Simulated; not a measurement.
# Simulated STM of Be(0001)-(2x1)-Na surface alloy, part 2 of 3

Aim: Tersoff-Hamann images and vacuum spectra of Be(0001)-(2x1)-Na surface alloy.

Plane-wave DFT, PBE, built-in PAW (the session's first sound run).

So far, work function, upper face (eV): step 2 (relaxing the slab) 2.89.

## 3. Band densities for the images

This step: plane-wave DFT, PBE, built-in PAW; Tersoff-Hamann images.

In the Tersoff-Hamann model the current follows the density of the states between the Fermi level and the bias, at the tip's place. That density is a faint tail, so the mesh is dense, empty bands are added and converged tightly, and narrow windows give the spectrum.

File input.yaml:

```yaml
crystal:
  lattice:
    - [4.58, 0.0, 0.0]
    - [1.145, 1.9831981747, 0.0]
    - [0.0, 0.0, 23.802645]
  atoms:
    - { symbol: Be, position: [0.33333333, 0.66666667, 0.3571031707] }
    - { symbol: Be, position: [0.83333333, 0.66666667, 0.3571031707] }
    - { symbol: Be, position: [0.0, 0.0, 0.4324819784] }
    - { symbol: Be, position: [0.5, 0.0, 0.4324819784] }
    - { symbol: Be, position: [0.3380433198, 0.6619566802, 0.5129519668] }
    - { symbol: Be, position: [0.8382309968, 0.6617690032, 0.5064722607] }
    - { symbol: Be, position: [-0.1519471309, 0.1519471309, 0.5806389973] }
    - { symbol: Na, position: [0.3476422141, 0.1523577859, 0.6561823366] }
kpoints:
  mp_grid: { grid: [18, 30, 1] }
hamiltonian:
  xc: pbe
scf:
  occupations: { method: fermi_dirac, width: 0.05 }
  convergence: { dr2_threshold: 1.0e-09 }
  n_extra_bands: 18
efield:
  axis: 3
  dipole_correction: true
  ramp_position: 0.97
  ramp_width: 0.06
output:
  band_densities:
    - { e_range: [-0.05, 0] }
    - { e_range: [-0.4, 0] }
    - { e_range: [-1.2, 0] }
    - { e_range: [0, 0.05] }
    - { e_range: [0, 0.4] }
    - { e_range: [0, 1.2] }
    - { e_range: [-2.0, -1.8] }
    - { e_range: [-1.8, -1.6] }
    - { e_range: [-1.6, -1.4] }
    - { e_range: [-1.4, -1.2] }
    - { e_range: [-1.2, -1.0] }
    - { e_range: [-1.0, -0.8] }
    - { e_range: [-0.8, -0.6] }
    - { e_range: [-0.6, -0.4] }
    - { e_range: [-0.4, -0.2] }
    - { e_range: [-0.2, 0.0] }
    - { e_range: [0.0, 0.2] }
    - { e_range: [0.2, 0.4] }
    - { e_range: [0.4, 0.6] }
    - { e_range: [0.6, 0.8] }
    - { e_range: [0.8, 1.0] }
    - { e_range: [1.0, 1.2] }
    - { e_range: [1.2, 1.4] }
    - { e_range: [1.4, 1.6] }
    - { e_range: [1.6, 1.8] }
    - { e_range: [1.8, 2.0] }
  band_residual_tolerance: 0.0001
  dos: { projected: true, e_range: [-5, 4] }
  write_potential: true
  write_density: true
  volumetric_format: npy
```

Command:

```
> dft run input.yaml --threads 2 --pin off --max-ram 3072MiB --backend cpu --events-out ev --progress --plain --runs-dir out
```

Numbers of over 12 decimals in the logs are rounded to 6 here.

The program printed:

```text
Warning: crystal.symmetry: narrowed to the stabiliser of the k-point mesh — unitary ops 2 → 1; excluded 1 operation that carries a point of the 18×30×1 mesh (shift [0, 0, 0]) off the mesh (the run samples exactly the mesh kpoints.mp_grid names, as under crystal.symmetry.detect: false, and its converged state has the mesh's symmetry, not the crystal's; ε∞, the Born charges and the force constants of a linear response (`dielectric:` by the response, `phonons.method: dfpt`) are averaged over those of the crystal's operations that the state keeps within a tolerance, where `mesh_tensors`, `unaveraged_element` or `gamma_mean_max_change_ev_ang2` stands beside them; [rest of the remark cut]
[...]
Crystal: 8 atoms, lattice volume = 216.201 Å³
Basis set: ecut = 420 eV, 4201 PW (Γ)
Bands: 30, of which v1, the nominal top of the filled ones, is band 12 counted from 1 (11 counted from 0)
Symmetry: 1 space group operations
k-points: 272 of 540 (time reversal used)
[...]
SCF iter   1: F=—  HF=-2132.876577 eV  |F-HF|=—  |Δ(HF+E_count)|=         —  Δρ=3.35e-3  dr2=6.86e-1  ethr=1.77e-3  p=0.136 e·Å  D=1.14e-1 V/Å  ΔV_dip=-2.70 eV  dr2_dipole=2.46e-1  V_vac-E_F(+/−)=2.49/5.19 eV  ⟨swp⟩=9.7  Hψ=61528  notcnv=0  defer=1823
[...]
SCF iter  11: F=-2132.849483 eV  HF=-2132.849483 eV  |F-HF|=1.54e-10  |Δ(HF+E_count)|=  1.81e-10  Δρ=9.12e-8  dr2=1.68e-10  ethr=4.35e-12  p=0.120 e·Å  D=1.01e-1 V/Å  ΔV_dip=-2.40 eV  dr2_dipole=8.03e-11  V_vac-E_F(+/−)=2.87/5.27 eV  ⟨swp⟩=18.6  Hψ=65032  notcnv=0
SCF 1 converged in 11 iterations: F = -2132.849483 eV  dr2 = 1.68e-10
[...]
SCF converged after 11 iterations
Free energy (F): -2132.849483 eV
[...]
Internal energy: -2132.832532 eV  (E = F + TS)
E sigma→0 (E₀):  -2132.841007 eV
Entropy (-TS):   -0.016951 eV (-2.119 meV/atom)
Fermi energy:    -0.078867 eV
Dipole field:    D = 0.100743 V/Å  (p = 0.120367 e·Å, saw-weighted, corrected)
Work function:   Φ+ = 2.8686 eV   Φ− = 5.2667 eV
[...]
--- Band table (eV; the first three rows and the last of 272) ---
  k-point 0: bands = [... 8 lower, -3.5132, -2.7370, -2.4008, -1.9507, -0.3168, 1.3102, 2.0444, 2.4137, ... 14 higher]
  k-point 1: bands = [... 8 lower, -3.4783, -2.7204, -2.3591, -1.8813, -0.2794, 1.2773, 2.0721, 2.4543, ... 14 higher]
  k-point 2: bands = [... 8 lower, -3.3724, -2.7121, -2.2354, -1.6754, -0.1677, 1.1868, 2.2022, 2.5754, ... 14 higher]
  k-point 271: bands = [... 8 lower, -1.3099, -0.3269, 0.8765, 1.7296, 2.8327, 2.9911, 3.5062, 4.2723, ... 14 higher]
--- Band densities, each state counted as filled ---
  window                                       electrons  max residual (eV)  cut levels
  e_range: [-0.05, 0]                           0.074074             1.3e-5           0
  e_range: [-0.4, 0]                            0.825926             1.3e-5           0
  e_range: [-1.2, 0]                            2.555556             1.3e-5           0
  e_range: [0, 0.05]                            0.103704             1.6e-5           0
  e_range: [0, 0.4]                             0.659259             4.8e-5           0
  e_range: [0, 1.2]                             2.274074             4.8e-5           0
  e_range: [-2, -1.8]                           0.470370             4.7e-6           0
  e_range: [-1.8, -1.6]                         0.503704             4.6e-6           0
  e_range: [-1.6, -1.4]                         0.662963             5.3e-6           0
  e_range: [-1.4, -1.2]                         0.492593             7.2e-6           0
  e_range: [-1.2, -1]                           0.400000             7.3e-6           0
  e_range: [-1, -0.8]                           0.507407             7.1e-6           0
  e_range: [-0.8, -0.6]                         0.370370             6.4e-6           0
  e_range: [-0.6, -0.4]                         0.451852             6.6e-6           0
  e_range: [-0.4, -0.2]                         0.381481             7.0e-6           0
  e_range: [-0.2, 0]                            0.444444             1.3e-5           0
  e_range: [0, 0.2]                             0.407407             4.8e-5           0
  e_range: [0.2, 0.4]                           0.251852             4.0e-5           0
  e_range: [0.4, 0.6]                           0.218519             3.8e-5           0
  e_range: [0.6, 0.8]                           0.459259             4.2e-5           0
  e_range: [0.8, 1]                             0.411111             4.0e-5           0
  e_range: [1, 1.2]                             0.525926             4.0e-5           0
  e_range: [1.2, 1.4]                           0.592593             4.7e-5           0
  e_range: [1.4, 1.6]                           0.288889             4.5e-5           0
  e_range: [1.6, 1.8]                           0.348148             4.9e-5           0
  e_range: [1.8, 2]                             0.251852             3.4e-5           0
```

Wall time 4 min (2 threads of Arm Neoverse N1, shared host); peak memory 2 GiB.

In the SCF lines HF is the Harris–Foulkes energy and dr2 the Hartree energy of the density residual, in eV; the loop may stop once dr2 is under the threshold and the program's other checks hold. Hψ counts applications of the Hamiltonian.

Numbers from this step:

| Property | Result |
| --- | --- |
| energy at zero smearing | -2132.8410 eV |
| work function, upper face | 2.869 eV |
| work function, lower face | 5.267 eV |
| dipole along the normal | 0.1204 e·Å |
| decay constant at -0.05 V | 0.7327 Å⁻¹ |
| decay constant at -0.4 V | 0.7390 Å⁻¹ |
| decay constant at -1.2 V | 0.7567 Å⁻¹ |
| decay constant at +0.05 V | 0.7369 Å⁻¹ |
| decay constant at +0.4 V | 0.7520 Å⁻¹ |
| decay constant at +1.2 V | 0.7601 Å⁻¹ |
| step between the vacuum levels | -2.398 eV |

Tip height over the top atom over a1 and a2. Constant current at the density 2.534e-04 e/Å^3, sample bias +0.4 V.

Ten even steps from '_' (4.462 Å) to '@' (4.535 Å):
```
::==**##@@@@@@@@%%**==::________
::==**##@@@@@@@@%%**==::________
::==**##@@@@@@@@%%**==::________
::--**##@@@@@@@@%%**==::________
::--**##@@@@@@@@##**==::________
::--**##@@@@@@@@##**==::________
::--**##@@@@@@@@##**==::________
::--**##@@@@@@@@##**==::________
::--**##@@@@@@@@##**==::________
::--**##@@@@@@@@##**==::________
::--**##@@@@@@@@##**==::________
::--**##@@@@@@@@##**==::________
::--**##@@@@@@@@%%**==::________
::--**##@@@@@@@@%%**==::________
::==**##@@@@@@@@%%**==::________
::==**##@@@@@@@@%%**==::________
```
Columns: a1 from 0 to 0.938; rows upwards: a2 from 0 to 0.938.

Tip height over the top atom over a1 and a2. Constant current at the density 2.688e-04 e/Å^3, sample bias -0.05 V.

Values in Å, 16 rows by 16 columns:
```
2.93 2.98 3.02 3.05 3.08 3.09 3.09 3.08 3.05 3.02 2.98 2.94 2.90 2.88 2.88 2.90
2.93 2.98 3.02 3.05 3.08 3.09 3.09 3.08 3.05 3.02 2.98 2.94 2.90 2.88 2.88 2.90
2.93 2.98 3.02 3.05 3.08 3.09 3.09 3.08 3.05 3.02 2.98 2.94 2.90 2.88 2.88 2.90
2.93 2.98 3.02 3.05 3.08 3.09 3.09 3.08 3.05 3.02 2.98 2.94 2.90 2.88 2.88 2.90
2.93 2.98 3.02 3.05 3.08 3.09 3.09 3.08 3.05 3.02 2.98 2.94 2.90 2.88 2.88 2.90
2.93 2.98 3.02 3.05 3.08 3.09 3.09 3.08 3.05 3.02 2.98 2.94 2.90 2.88 2.88 2.90
2.93 2.98 3.02 3.05 3.08 3.09 3.09 3.08 3.05 3.02 2.98 2.94 2.90 2.88 2.88 2.90
2.93 2.98 3.02 3.05 3.08 3.09 3.09 3.08 3.05 3.02 2.98 2.94 2.90 2.88 2.88 2.90
2.93 2.98 3.02 3.05 3.08 3.09 3.09 3.08 3.05 3.02 2.98 2.94 2.90 2.88 2.88 2.90
2.93 2.98 3.02 3.05 3.08 3.09 3.09 3.08 3.05 3.02 2.98 2.94 2.90 2.88 2.88 2.90
2.93 2.98 3.02 3.05 3.08 3.09 3.09 3.08 3.05 3.02 2.98 2.94 2.90 2.88 2.88 2.90
2.94 2.98 3.02 3.05 3.08 3.09 3.09 3.08 3.05 3.02 2.98 2.94 2.90 2.88 2.88 2.90
2.94 2.98 3.02 3.05 3.08 3.09 3.09 3.08 3.05 3.02 2.98 2.94 2.90 2.88 2.88 2.90
2.93 2.98 3.02 3.05 3.08 3.09 3.09 3.08 3.05 3.02 2.98 2.94 2.90 2.88 2.88 2.90
2.93 2.98 3.02 3.05 3.08 3.09 3.09 3.08 3.05 3.02 2.98 2.94 2.90 2.88 2.88 2.90
2.93 2.98 3.02 3.05 3.08 3.09 3.09 3.08 3.05 3.02 2.98 2.94 2.90 2.88 2.88 2.90
```
Columns: a1 from 0 to 0.938; rows upwards: a2 from 0 to 0.938.

Tip height over the top atom over a1 and a2. Constant current at the density 1.588e-04 e/Å^3, sample bias -0.4 V.

Values in Å, 16 rows by 16 columns:
```
4.484 4.494 4.505 4.514 4.522 4.526 4.526 4.523 4.516 4.506 4.495 4.484 4.477 4.472 4.472 4.476
4.484 4.494 4.505 4.514 4.522 4.526 4.526 4.523 4.516 4.506 4.495 4.485 4.477 4.472 4.472 4.476
4.483 4.494 4.505 4.514 4.521 4.526 4.526 4.523 4.516 4.506 4.495 4.485 4.477 4.473 4.472 4.476
4.483 4.494 4.505 4.514 4.521 4.525 4.526 4.523 4.515 4.506 4.495 4.485 4.477 4.473 4.472 4.476
4.483 4.493 4.504 4.514 4.521 4.525 4.526 4.522 4.515 4.506 4.495 4.484 4.477 4.473 4.473 4.476
4.483 4.493 4.504 4.514 4.522 4.525 4.526 4.522 4.515 4.505 4.494 4.484 4.477 4.473 4.473 4.476
4.483 4.493 4.504 4.514 4.522 4.526 4.526 4.522 4.515 4.505 4.494 4.484 4.476 4.473 4.473 4.476
4.483 4.493 4.504 4.514 4.522 4.526 4.526 4.522 4.515 4.505 4.494 4.484 4.476 4.472 4.472 4.476
4.483 4.493 4.504 4.514 4.522 4.526 4.526 4.522 4.515 4.505 4.494 4.484 4.476 4.472 4.472 4.476
4.483 4.493 4.504 4.514 4.522 4.526 4.526 4.522 4.515 4.505 4.494 4.484 4.476 4.472 4.472 4.476
4.483 4.493 4.504 4.514 4.522 4.526 4.527 4.523 4.515 4.505 4.494 4.484 4.476 4.472 4.472 4.476
4.483 4.493 4.504 4.514 4.522 4.526 4.527 4.523 4.515 4.505 4.494 4.484 4.476 4.472 4.472 4.476
4.484 4.493 4.504 4.514 4.522 4.526 4.527 4.523 4.516 4.505 4.494 4.484 4.476 4.472 4.472 4.476
4.484 4.493 4.504 4.514 4.522 4.526 4.527 4.523 4.516 4.506 4.494 4.484 4.476 4.472 4.473 4.477
4.484 4.494 4.504 4.514 4.522 4.526 4.527 4.523 4.516 4.506 4.495 4.484 4.476 4.472 4.472 4.477
4.484 4.494 4.505 4.514 4.522 4.526 4.527 4.523 4.516 4.506 4.495 4.484 4.476 4.472 4.472 4.476
```
Columns: a1 from 0 to 0.938; rows upwards: a2 from 0 to 0.938.

Tip height over the top atom over a1 and a2. Constant current at the density 1.533e-03 e/Å^3, sample bias -1.2 V.

Ten even steps from '_' (2.90 Å) to '@' (3.08 Å):
```
::==**%%@@@@@@@@%%**==::..______
::==**%%@@@@@@@@%%**==::..______
::==**%%@@@@@@@@%%**==::..______
::==**%%@@@@@@@@%%**==::..______
::==**%%@@@@@@@@%%**==::..______
::==**%%@@@@@@@@%%**==::..______
::==**%%@@@@@@@@%%**==::..______
::==**%%@@@@@@@@%%**==::..______
::==**%%@@@@@@@@%%**==::..______
::==**##@@@@@@@@%%**==::..______
::==**##@@@@@@@@%%**==::..______
::==**##@@@@@@@@%%**==::..______
::==**%%@@@@@@@@%%**==::..______
::==**%%@@@@@@@@%%**==::..______
::==**%%@@@@@@@@%%**==::..______
::==**%%@@@@@@@@%%**==::..______
```
Columns: a1 from 0 to 0.938; rows upwards: a2 from 0 to 0.938.

Density over a1 and a2. Constant height 4.5 Å over the top atom, sample bias -0.05 V.

Ten even steps from '_' (3.02 × 1e-5 e/Å³) to '@' (3.29 × 1e-5 e/Å³):
```
::--++##%%@@@@@@##++--::________
::--++##%%@@@@@@##++--::________
..--++##%%@@@@@@##++--::________
..--++##%%@@@@@@##++--::________
..--++##%%@@@@@@##++--::________
..--++##%%@@@@@@##++--::________
..--++##%%@@@@@@##++--::________
..--++##@@@@@@@@##++--::________
..--++##@@@@@@@@##++--::________
..--++##@@@@@@@@##++--::________
..--++##@@@@@@@@##++--::________
..--++##@@@@@@@@##++--::________
..--++##@@@@@@@@##++--::________
::--++##@@@@@@@@##++--::________
::--++##@@@@@@@@##++--::________
::--++##@@@@@@@@##++--::________
```
Columns: a1 from 0 to 0.938; rows upwards: a2 from 0 to 0.938.

Table of local density of states 4 A over the top atom by energy, zero at the Fermi level; values in e/(Å³ eV):

```tsv
energy (eV)	mean over the cell	over Na (atom 8)	over Be (atom 7)
-1.90	3.4e-5	3.4e-5	3.3e-5
-1.70	3.0e-5	3.0e-5	3.0e-5
-1.50	3.5e-5	3.5e-5	3.5e-5
-1.30	2.8e-5	2.8e-5	2.8e-5
-1.10	2.6e-5	2.6e-5	2.7e-5
-0.90	2.7e-5	2.8e-5	2.6e-5
-0.70	2.2e-5	2.3e-5	2.2e-5
-0.50	1.6e-5	1.6e-5	1.6e-5
-0.30	4.4e-4	4.5e-4	4.2e-4
-0.10	0.00126	0.00130	0.00121
-0.03	0.00134	0.00139	0.00129
0.03	0.00213	0.00221	0.00205
0.10	0.00165	0.00173	0.00157
0.30	0.00109	0.00114	0.00104
0.50	9.3e-4	1.0e-3	8.6e-4
0.70	0.00153	0.00169	0.00137
0.90	0.00109	0.00118	1.0e-3
1.10	9.7e-4	0.00106	8.8e-4
1.30	9.2e-4	0.00101	8.3e-4
1.50	4.4e-4	4.8e-4	4.0e-4
1.70	8.5e-4	8.6e-4	8.4e-4
1.90	0.00102	7.8e-4	0.00126
```

States from 0 to 0.05 eV. The planar mean of the window's density by height over the top atom:

```tsv
height over the top atom (Å)	planar mean of the window's density (e/Å³)
1.50	0.00157
1.75	0.00143
2.00	0.00123
2.25	1.0e-3
2.50	7.8e-4
2.75	5.9e-4
3.00	4.3e-4
3.25	3.1e-4
3.50	2.2e-4
3.75	1.5e-4
4.00	1.1e-4
4.25	7.3e-5
4.50	5.0e-5
4.75	3.4e-5
5.00	2.3e-5
5.25	1.5e-5
5.50	1.0e-5
5.75	6.6e-6
6.00	4.3e-6
6.25	2.8e-6
6.50	1.8e-6
6.75	1.2e-6
```

Projected DOS per atom over height of the atomic layer and energy from the Fermi level. Layers: Be2 Be2 Be2 Be Na from below.

Ten even steps from '0' (0.013 states/eV) to '9' (0.373 states/eV), each cell a mean:
```
43102
21222
31332
10123
00003
00113
00447
01129
00026
10048
11124
22113
33124
43234
43245
42345
52345
53445
42341
43450
43460
43450
```
Columns: height of the atomic layer (Å) from 8.5 to 15.6; rows upwards: energy from the Fermi level (eV) from -4.97 to 3.92.

Band density in the cb plane at fractional x = 0.333, with atoms of Be and Na within 0.2 Å of it.

Values in units of 1e-3 Å⁻³, 5 rows by 16 columns, each cell a mean:
```
0.2 0.9 0.9 1.5 0.9 1.0 0.4 0.2 0.2 0.5 1.2 0.7 0.2 0.0 0.0 0.0
0.3 0.9 0.8 1.6 1.1 0.6 0.3 0.2 0.3 0.7 1.2 0.7 0.2 0.0 0.0 0.0
0.2 0.8 0.8 1.5 0.9 1.1 0.5 0.2 0.2 0.5 1.2 0.7 0.2 0.0 0.0 0.0
0.2 0.7 0.8 1.2 0.6 1.2 0.5 0.2 0.3 0.9 1.1 0.7 0.2 0.0 0.0 0.0
0.2 0.7 0.9 1.2 0.6 1.2 0.5 0.2 0.3 0.9 1.1 0.7 0.2 0.0 0.0 0.0
```
Columns run along c (16.0 Å, from fractional 0.28 to 0.95 of the cell), rows up along b (2.3 Å). Atoms in or near the plane, at fractional coordinates: Be at (0.36, 0.67), Be at (0.51, 0.66), Na at (0.66, 0.15).

Band density in the cb plane at fractional x = 0.333, with atoms of Be and Na within 0.2 Å of it.

Ten steps, logarithmic in the rise over the least value, from '0' (0.00 × 1e-2 Å⁻³) to '9' (2.16 × 1e-2 Å⁻³), each cell a mean:
```
46789988899988888765555544677776543211000000
46789888999988877765566656677776543211000000
46789788999988867765566666777776543211000000
46789888999988887765566555677776543211000000
46789988899888888755555445577776543211000000
45789987888877888754555478667766543211000000
45789987788777888754555589667766543211000000
45789987888877888754555467567766543211000000
```
Columns run along c (16.0 Å, from fractional 0.28 to 0.95 of the cell), rows up along b (2.3 Å). Atoms in or near the plane, at fractional coordinates: Be at (0.36, 0.67), Be at (0.51, 0.66), Na at (0.66, 0.15).

Band density in the cb plane at fractional x = 0.333, with atoms of Be and Na within 0.2 Å of it.

Values in Å⁻³, 5 rows by 16 columns, each cell a mean:
```
0.013 0.050 0.038 0.054 0.040 0.030 0.019 0.009 0.006 0.006 0.009 0.004 0.001 0.000 0.000 0.000
0.013 0.044 0.034 0.061 0.046 0.023 0.019 0.010 0.009 0.009 0.009 0.004 0.001 0.000 0.000 0.000
0.013 0.051 0.038 0.052 0.038 0.030 0.018 0.009 0.006 0.006 0.009 0.004 0.001 0.000 0.000 0.000
0.012 0.050 0.036 0.037 0.025 0.030 0.016 0.007 0.008 0.013 0.008 0.004 0.001 0.000 0.000 0.000
0.012 0.050 0.036 0.037 0.026 0.030 0.017 0.008 0.007 0.013 0.008 0.004 0.001 0.000 0.000 0.000
```
Columns run along c (16.0 Å, from fractional 0.28 to 0.95 of the cell), rows up along b (2.3 Å). Atoms in or near the plane, at fractional coordinates: Be at (0.36, 0.67), Be at (0.51, 0.66), Na at (0.66, 0.15).

By hand: a state at energy E under a flat barrier decays with κ = 0.512 √(barrier in eV) Å⁻¹. For the window at +0.05 V the mean barrier is 2.87 − (+0.03) = 2.84 eV, so κ = 0.86 Å⁻¹ for states at the zone centre; the fit gives 0.74 Å⁻¹. It is smaller, as where the barrier has not reached its full height so near the surface.

Over the biases and setpoints the corrugation runs from 0.053 to 0.34 Å.

(Part 2 of 3 ends here.)

[Logs are printed without paths, hosts, clocks, repeated set-up lines and the standing remarks that a program may print on its own settings, such as how far it seeks lower states.]

[Hosts, paths, dates, database ids (printed as entryN), source tags and the programs' standing remarks are cut or masked in the printed files.]
